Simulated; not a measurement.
# From PBE to G0W0: WTe2/WTe2 (bilayer of trigonal-prismatic sheets, stacked parallel)

Aim: the quasiparticle gap of WTe2/WTe2 (bilayer of trigonal-prismatic sheets, stacked parallel), starting from PBE.

Program: an electronic-structure code. Level of theory: PBE, then G0W0 on it, plane waves, PAW. Results are calculated unless marked as measured.

This is a report of a sequence of runs, with most program output left out.

## Step 1: The starting structure

The cell holds 6 atoms: 2 W and 4 Te. Cell: a = 3.550 Å, b = 3.550 Å, c = 48.300 Å, α = 90.0°, β = 90.0°, γ = 120.0°. Regions: layer 1 (WTe2), 3 atoms (1 W and 2 Te); layer 2 (WTe2), 3 atoms (1 W and 2 Te). Vacuum lies along c.

The start is a generated structure, not a measured one. At the settings of the band run the largest force is still 0.16 eV/Å. Spin-orbit coupling is left out unless a step names it. The Coulomb interaction is cut off across the vacuum.

## Step 2: Relaxation

A relaxation at this level of theory: leftover forces would pass straight into the levels.

This step: DFT, PBE-D3(BJ), plane waves, PAW; PAW set soft_1.

input.yaml reads:

```yaml
crystal:
  lattice:
    - [3.55, 0.0, 0.0]
    - [-1.775, 3.0743901834, 0.0]
    - [0.0, 0.0, 48.3]
  atoms:
    - { symbol: W, position: [0.3333333333, 0.6666666667, 0.4283643893] }
    - { symbol: Te, position: [0.6666666667, 0.3333333333, 0.4658385093] }
    - { symbol: Te, position: [0.6666666667, 0.3333333333, 0.3908902692] }
    - { symbol: W, position: [0.0, 0.0, 0.5716356107] }
    - { symbol: Te, position: [0.3333333333, 0.6666666667, 0.6091097308] }
    - { symbol: Te, position: [0.3333333333, 0.6666666667, 0.5341614907] }
  periodic: [true, true, false]
kpoints:
  mp_grid: { grid: [9, 9, 1] }
hamiltonian:
  xc: pbe
  dispersion: d3bj
  pseudopotentials: { kind: paw, paw: { folder: soft_1 } }
scf:
  occupations: { method: fermi_dirac, width: 0.02 }
relax:
  f_tol: 0.01
  max_steps: 100
  cell: {}
output:
  write_density: true
  write_potential: true
  elf: true
  volumetric_format: npy
```

Started as:

```bash
$ dft run input.yaml --threads 8 --pin off --max-ram 17510MiB --backend cpu --events-out ev --progress --plain --runs-dir out
```

Elapsed: 46 s, on 8 threads of Intel Xeon at 2.80GHz (Skylake/Cascade Lake), shared host; peak memory 1.5 GiB; 4.5 min of CPU time.

The steps of the relaxation:

```csv
step,energy less that of the first step (eV),largest force component (eV/Å),volume (Å³)
1,0.0000,0.0553,527.15
2,0.0153,0.2190,504.84
3,-0.0080,0.3242,510.93
4,-0.0210,0.0305,514.55
5,-0.0213,0.0040,515.11
6*,-0.0204,0.0040,515.11
```

Relaxation steps marked * repeat the geometry before them on a plane-wave basis chosen anew for their cell, so energy and pressure can jump there. Relaxation step 2 was tried and not accepted.

The run keeps the 6 symmetry operations that it works with, so distortions that break them were not tested.

```csv
cell as run,before,after,change
a (Å),3.550,3.509,-1.1 %
b (Å),3.550,3.509,-1.1 %
```

The atoms that moved most (Å, along periodic axes as changes of fractional coordinates times the final cell, across vacuum about the mean position):

```csv
atom,dx,dy,dz,length
Te2,0.000,0.000,0.027,0.027
Te6,0.000,0.000,-0.025,0.025
W4,0.000,0.000,-0.015,0.015
W1,0.000,0.000,0.013,0.013
```

The relaxed structure:

```cif
data_structure
_symmetry_space_group_name_H-M 'P 1'
_symmetry_Int_Tables_number 1
_cell_length_a 3.5092
_cell_length_b 3.5092
_cell_length_c 48.3000
_cell_angle_alpha 90.000
_cell_angle_beta 90.000
_cell_angle_gamma 120.000
_cell_volume 515.11
loop_
_atom_site_label
_atom_site_type_symbol
_atom_site_fract_x
_atom_site_fract_y
_atom_site_fract_z
_atom_site_occupancy
W1 W 0.33333 0.66667 0.42863 1
Te2 Te 0.66667 0.33333 0.46639 1
Te3 Te 0.66667 0.33333 0.39091 1
W4 W 0.00000 0.00000 0.57133 1
Te5 Te 0.33333 0.66667 0.60909 1
Te6 Te 0.33333 0.66667 0.53365 1
```

## Step 3: Bands along the symmetry lines

Levels along a band path, at the cheap level, show where the edges lie and whether the meshes to come will hold them.

This step: DFT, PBE, plane waves, PAW; PAW set soft_1.

The cell differs from the one that the last finished run ended in (c 48.300 → 44.300 Å).

input.yaml reads:

```yaml
crystal:
  lattice:
    - [3.5092395537, 0.0, 0.0]
    - [-1.7546197768, 3.0390906015, 0.0]
    - [0.0, 0.0, 44.3]
  atoms:
    - { symbol: W, position: [0.3333333333, 0.6666666667, 0.4221862876] }
    - { symbol: Te, position: [0.6666666667, 0.3333333333, 0.4633510253] }
    - { symbol: Te, position: [0.6666666667, 0.3333333333, 0.3810605692] }
    - { symbol: W, position: [0.0, 0.0, 0.5777675803] }
    - { symbol: Te, position: [0.3333333333, 0.6666666667, 0.6189394308] }
    - { symbol: Te, position: [0.3333333333, 0.6666666667, 0.536686501] }
  periodic: [true, true, false]
kpoints:
  mp_grid: { grid: [6, 6, 1] }
  band_path:
    path:
      - [0, 0, 0]
      - [0.5, 0, 0]
      - [0.3333333333333, 0.3333333333333, 0]
      - [0, 0, 0]
    npoints: 10
hamiltonian:
  xc: pbe
  pseudopotentials: { kind: paw, paw: { folder: soft_1 } }
scf:
  occupations: { method: fermi_dirac, width: 0.02 }
  n_extra_bands: 6
output:
  eigenvalues: true
  forces: true
  stress: true
  write_density: true
  write_potential: true
  elf: true
  volumetric_format: npy
```

Wall time 9 s (8 threads); peak memory 1.6 GiB; 61 s of CPU time.

Numbers from this step:

| Item | Value |
| --- | --- |
| filled bands | 46 |
| gap | 1.044 eV |
| valence top at | K |
| conduction bottom at | k = (0.200, 0.200, 0.000) |
| least direct gap | 1.106 eV |
| cell height | 44.3 Å |
| thickness between outer atoms | 10.54 Å |
| ionisation potential (top face) | 4.638 eV |
| electron affinity (top face) | 3.594 eV |

The gap is indirect, with the least direct gap 0.06 eV higher.

Electronic bands along the path, in eV, zero at the top of the highest nominally filled band:

```csv
point,band 43,band 44,band 45,band 46,band 47,band 48,band 49,band 50
Γ,-0.86,-0.86,-0.84,-0.01,3.01,3.01,3.16,3.16
halfway,-1.20,-1.11,-1.06,-0.88,1.40,1.76,2.11,2.32
M,-1.15,-1.02,-0.62,-0.42,1.76,1.83,1.95,2.15
halfway,-2.07,-1.83,-0.43,-0.29,1.59,1.66,2.21,2.32
K,-2.12,-1.98,-0.10,0.00,1.11,1.18,1.81,1.93
halfway,-1.29,-1.03,-0.68,-0.64,1.14,1.44,1.92,1.96
Γ,-0.86,-0.86,-0.84,-0.01,3.01,3.01,3.16,3.16
```

ELF in the ca plane at fractional y = 0.667, with atoms of W and Te within 0.2 Å of it. It is the smooth field of the valence electrons, not physical close to the nuclei.

Ten even steps from '0' (0.00) to '9' (0.73), each cell a mean:
```
00000000000001369987677544577678841124555323
00000000000001479986677545676678951012343223
00000000000001257887776433477778731256677532
00000000000000023566764455347765312797657753
00000000000000000124544889734432105984224653
00000000000000000012336834843320017972002552
00000000000000000013335867843321016973003553
00000000000000001345653688535653113886445753
00000000000000136777775333367777521588777642
```
Columns run along c (16.0 Å, from fractional 0.22 to 0.58 of the cell), rows up along a (3.5 Å). Atoms in or near the plane, at fractional coordinates: W at (0.42, 0.33), Te at (0.54, 0.33).

Valence density in the ca plane at fractional y = 0.667, with atoms of W and Te within 0.2 Å of it. It is the smooth field of the valence electrons, not physical close to the nuclei.

Values in units of 1e0 e/Å³, 5 rows by 16 columns, each cell a mean:
```
0.0 0.0 0.0 0.0 0.0 0.0 0.3 0.4 0.2 0.2 0.4 0.3 0.1 0.1 0.2 0.4
0.0 0.0 0.0 0.0 0.0 0.0 0.2 0.4 0.4 0.4 0.4 0.2 0.1 0.3 0.4 0.3
0.0 0.0 0.0 0.0 0.0 0.0 0.1 0.2 2.4 2.7 0.3 0.1 0.1 2.4 4.3 0.3
0.0 0.0 0.0 0.0 0.0 0.0 0.1 0.2 3.3 3.7 0.3 0.1 0.1 4.2 7.6 0.3
0.0 0.0 0.0 0.0 0.0 0.0 0.1 0.3 0.8 0.9 0.3 0.2 0.1 0.6 0.9 0.3
```
Columns run along c (16.0 Å, from fractional 0.22 to 0.58 of the cell), rows up along a (3.5 Å). Atoms in or near the plane, at fractional coordinates: W at (0.42, 0.33), Te at (0.54, 0.33).

## Step 4: The quasiparticle correction

Now the one-shot GW correction: screening in the RPA, then the self-energy of the levels asked for. This step takes PAW set soft_1 files.

This step: G0W0 on PBE, plane waves, PAW; PAW set soft_1.

input.yaml, the sections that differ from step 3:

```yaml
kpoints:
  mp_grid: { grid: [6, 6, 1] }
scf:
  occupations: { method: fixed }
  convergence: { dr2_threshold: 1.0e-10 }
gw:
  n_empty_bands: 696
  ecut_chi: 75.0
  qp_bands: [v2, c2]
  qp_kpoints: band_edges
  screening: { model: contour_deformation }
# crystal, hamiltonian: as in step 3
# output: removed
```

Run time: 8.8 min. Hardware: 8 threads; peak memory 15 GiB; 62 min of CPU time.

Numbers from this step:

```yaml
bands_summed: 742
plane_waves_in_the_screening_matrix: 753
q_points_in_the_mesh: 36
g0w0_gap_on_the_mesh: 1.468 eV
k_of_the_valence_top: 0.3333, 0.3333, 0
k_of_the_conduction_bottom: 0.1667, 0.1667, 0
starting_gap_on_the_mesh: 1.107 eV
z_at_the_valence_top: 0.7192
z_at_the_conduction_bottom: 0.7327
least_direct_g0w0_gap_on_the_computed_points: 1.553 eV
```

The gap on the mesh goes from 1.11 eV to 1.47 eV, a correction of +0.36 eV, though a band edge has moved to another state. The start differs from the 1.04 eV found before because this mesh misses an edge.

Limits: finite bands, cutoff and mesh; coarse mesh for a sheet; no spin-orbit coupling. v1 is the top filled band, c1 the lowest empty one. Levels before and after the correction, in eV, zero at the valence-band top of each column:

```csv
,conduction bottom,valence top
Kohn-Sham,1.11,0.00
G0W0,1.47,0.00
```

```csv
,level,occupation,energy (eV)
Kohn-Sham,(0.167 0.167 0) v2,2,-0.678
Kohn-Sham,(0.167 0.167 0) v1,2,-0.639
Kohn-Sham,(0.167 0.167 0) c1,0,1.138
Kohn-Sham,(0.167 0.167 0) c2,0,1.442
Kohn-Sham,(0.333 0.333 0) v2,2,-0.104
Kohn-Sham,(0.333 0.333 0) v1,2,0.000
Kohn-Sham,(0.333 0.333 0) c1,0,1.107
Kohn-Sham,(0.333 0.333 0) c2,0,1.177
G0W0,(0.167 0.167 0) v2,2,-0.703
G0W0,(0.167 0.167 0) v1,2,-0.655
G0W0,(0.167 0.167 0) c1,0,1.468
G0W0,(0.167 0.167 0) c2,0,1.814
G0W0,(0.333 0.333 0) v2,2,-0.117
G0W0,(0.333 0.333 0) v1,2,0.000
G0W0,(0.333 0.333 0) c1,0,1.553
G0W0,(0.333 0.333 0) c2,0,1.624
```

How the two edges are built up, in eV (the quasiparticle level is the starting level plus Σx plus Σc less Vxc):

```csv
run,edge,start,Σx,Σc,Vxc,Z,QP
G0W0,valence top,-4.60,-17.62,0.29,-17.26,0.72,-4.67
G0W0,conduction bottom,-3.46,-12.78,-3.34,-16.38,0.73,-3.20
```

 Where G0W0 reorders the edges (G0W0), the two states listed lie further apart at the start than the starting gap.

## Step 5: What spin-orbit coupling does to the gap

Spin-orbit coupling can split or shift the edges; a non-collinear run measures by how much.

This step: DFT, PBE with spin-orbit coupling, plane waves, PAW; PAW set soft_1.

Edit input.yaml of step 4 so:

```diff
@@ -15,13 +15,25 @@
   mp_grid: { grid: [6, 6, 1] }
+  band_path:
+    path:
+      - [0.0, 0.0, 0.0]
+      - [0.5, 0.0, 0.0]
+      - [0.3333333333, 0.3333333333, 0.0]
+      - [0.2, 0.2, 0.0]
+    npoints: 1
 hamiltonian:
   xc: pbe
-  pseudopotentials: { kind: paw, paw: { folder: soft_1 } }
+  pseudopotentials: { kind: paw_fr, paw: { folder: soft_1 } }
 scf:
-  occupations: { method: fixed }
-  convergence: { dr2_threshold: 1.0e-10 }
-gw:
-  n_empty_bands: 696
-  ecut_chi: 75.0
-  qp_bands: [v2, c2]
-  qp_kpoints: band_edges
-  screening: { model: contour_deformation }
+  occupations: { method: fermi_dirac, width: 0.02 }
+  n_extra_bands: 12
+magnetization:
+  noncollinear: true
+  spin_orbit: true
+output:
+  eigenvalues: true
+  forces: true
+  stress: true
+  write_density: true
+  write_potential: true
+  elf: true
+  volumetric_format: npy
```

It took 31 s on 8 threads; peak memory 4.7 GiB; 3.7 min of CPU time.

Numbers from this step:

```
gap                             : 0.6969 eV
valence top at                  : K
conduction bottom at            : k = (0.200, 0.200, 0.000)
least direct gap                : 0.7767 eV
cell height                     : 44.3 Å
thickness between outer atoms   : 10.54 Å
ionisation potential (top face) : 4.360 eV
electron affinity (top face)    : 3.663 eV
```

The gap stands −0.35 eV against PBE.

With spin-orbit coupling the PBE gap goes from 1.044 eV to 0.697 eV, a change of −0.347 eV, read at the same corners and edge points and on the mesh. G0W0 puts an edge on another state, which the coupling shifts by another amount, so no sum is formed.

## Step 6: Results

| Quantity | Value |
| --- | --- |
| PBE gap | 1.04 eV, indirect |
| G0W0 gap on the mesh | 1.47 eV, from k = (0.333, 0.333, 0.000) to k = (0.167, 0.167, 0.000) |
| GW settings | 6×6×1 mesh, 696 empty bands, screening to 75 eV, PAW set soft_1 files |
| known limits | not at the basis limit; coarse mesh for a sheet; no spin-orbit coupling |

In words: The correction moves the gap on the mesh from 1.11 eV to 1.47 eV (+0.36 eV). The two states that bound the G0W0 gap shift by −0.08 and +0.25 eV on the run's own scale; in a sheet such absolute shifts are far from their band limit. G0W0 reorders the edges: its gap runs from (0.333, 0.333, 0.000) to (0.167, 0.167, 0.000), states that lie 1.14 eV apart in PBE. Like for like they move by +0.33 eV; the correction varies over the zone, so a rigid shift is only rough here. Z is 0.72 and 0.73 at the edges, as usual for well-defined quasiparticles. The GW step took 8.8 min, about 59 times the 9 s of the PBE step. Bands and cutoff are finite, so the gap is not at the basis limit. The miss can reach some tenths of an eV and take either sign; the mesh is an error of its own. The mesh in the plane is coarse for a sheet; gap and any exciton binding can still move on denser ones. The many-body steps are scalar-relativistic: spin-orbit coupling is not in them.

[Paths, hosts, dates, memory and timing lines, banners, echoed tables and standing remarks are left out of the program output.]

[Logs are printed without paths, hosts, clocks, repeated set-up lines and the standing remarks that a program may print on its own settings, such as how far it seeks lower states.]

[Runs of the session that timed out or met a known fault of the program may be left out.]

[Cells called generated may have been cut or substituted from an entry of the Crystallography Open Database or the Materials Project.]

[Hosts, paths, dates, database ids (printed as entryN), source tags and the programs' standing remarks are cut or masked in the printed files.]
